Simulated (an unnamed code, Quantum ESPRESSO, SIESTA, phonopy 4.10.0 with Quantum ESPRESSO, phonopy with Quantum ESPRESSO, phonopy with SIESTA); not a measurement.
## CaSc (Pm-3m): converging finite-displacement phonons: force constants by phonopy, Quantum ESPRESSO PBE (own cell)

phonopy 4.10.0 with Quantum ESPRESSO 7.5; DFT PBE, scalar-relativistic, plane waves, JTH PAW pseudopotentials.

The structure was built from a prototype and need not be the compound's stable phase.

Symmetry: Pm-3m, No. 221, cubic system. Conventional cell: a = 3.986 Å, b = 3.986 Å, c = 3.986 Å, α = 90.00°, β = 90.00°, γ = 90.00°. Nearest to Ca lie 8 Sc at 3.45 Å. Sc has 8 Ca at 3.45 Å nearest. Farther neighbours are not listed.

Worked out from the results:

- highest optical zone-centre mode (no LO-TO term): 196.9 cm⁻¹
- lowest optical zone-centre mode: 196.9 cm⁻¹

No LO-TO term; unit eigenvectors of the mass-weighted matrix. Modes at Γ, with each element's share of the kinetic energy:

| mode | frequency (cm⁻¹) | symmetry | Ca % | Sc % |
| --- | --- | --- | --- | --- |
| 1 | 0.0 | T1u | 47 | 53 |
| 2 | 0.0 | T1u | 47 | 53 |
| 3 | 0.0 | T1u | 47 | 53 |
| 4 | 196.9 | T1u | 53 | 47 |
| 5 | 196.9 | T1u | 53 | 47 |
| 6 | 196.9 | T1u | 53 | 47 |

Displacements in mode 4 (196.9 cm⁻¹), the largest set to 1:
```
Ca1  0.00  1.00  0.00
Sc2  0.00 -0.89  0.00
```

The lowest optical mode at Γ lies at 197 cm⁻¹.

**Question.** Which input gives these results?

The system, level and task follow from the heading and the kind of results. Meshes, cutoffs and thresholds can't be read from the results; these are the ones that the run used.

Contents of phonons.py:

```python
import numpy as np
import phonopy

ph = phonopy.load('phonopy_disp.yaml', produce_fc=False, is_nac=False)
f = np.load('forces.npy')
ph.forces = f - f.mean(axis=1, keepdims=True)
ph.produce_force_constants()
ph.symmetrize_force_constants()
ph.run_qpoints([[0, 0, 0]])
print('THz', np.round(ph.qpoints.frequencies[0], 3))
ph.set_irreps([0, 0, 0], degeneracy_tolerance=0.05)
ph.show_irreps()
```

Started as:

```console
> python phonons.py
```

Measured cost: 68 s on 2 threads of Arm Neoverse V2, shared host (Quantum ESPRESSO, forces on displaced supercells, PBE, CaSc, 2 atoms, k-mesh 10×10×10, supercell 1×1×1).

[Host names and launcher messages were left out of these logs when they were recorded.]

[Logs are printed without paths, hosts, clocks, repeated set-up lines and the standing remarks that a program may print on its own settings, such as how far it seeks lower states.]

[Hosts, paths, dates, database ids (printed as entryN), source tags and the programs' standing remarks are cut or masked in the printed files.]
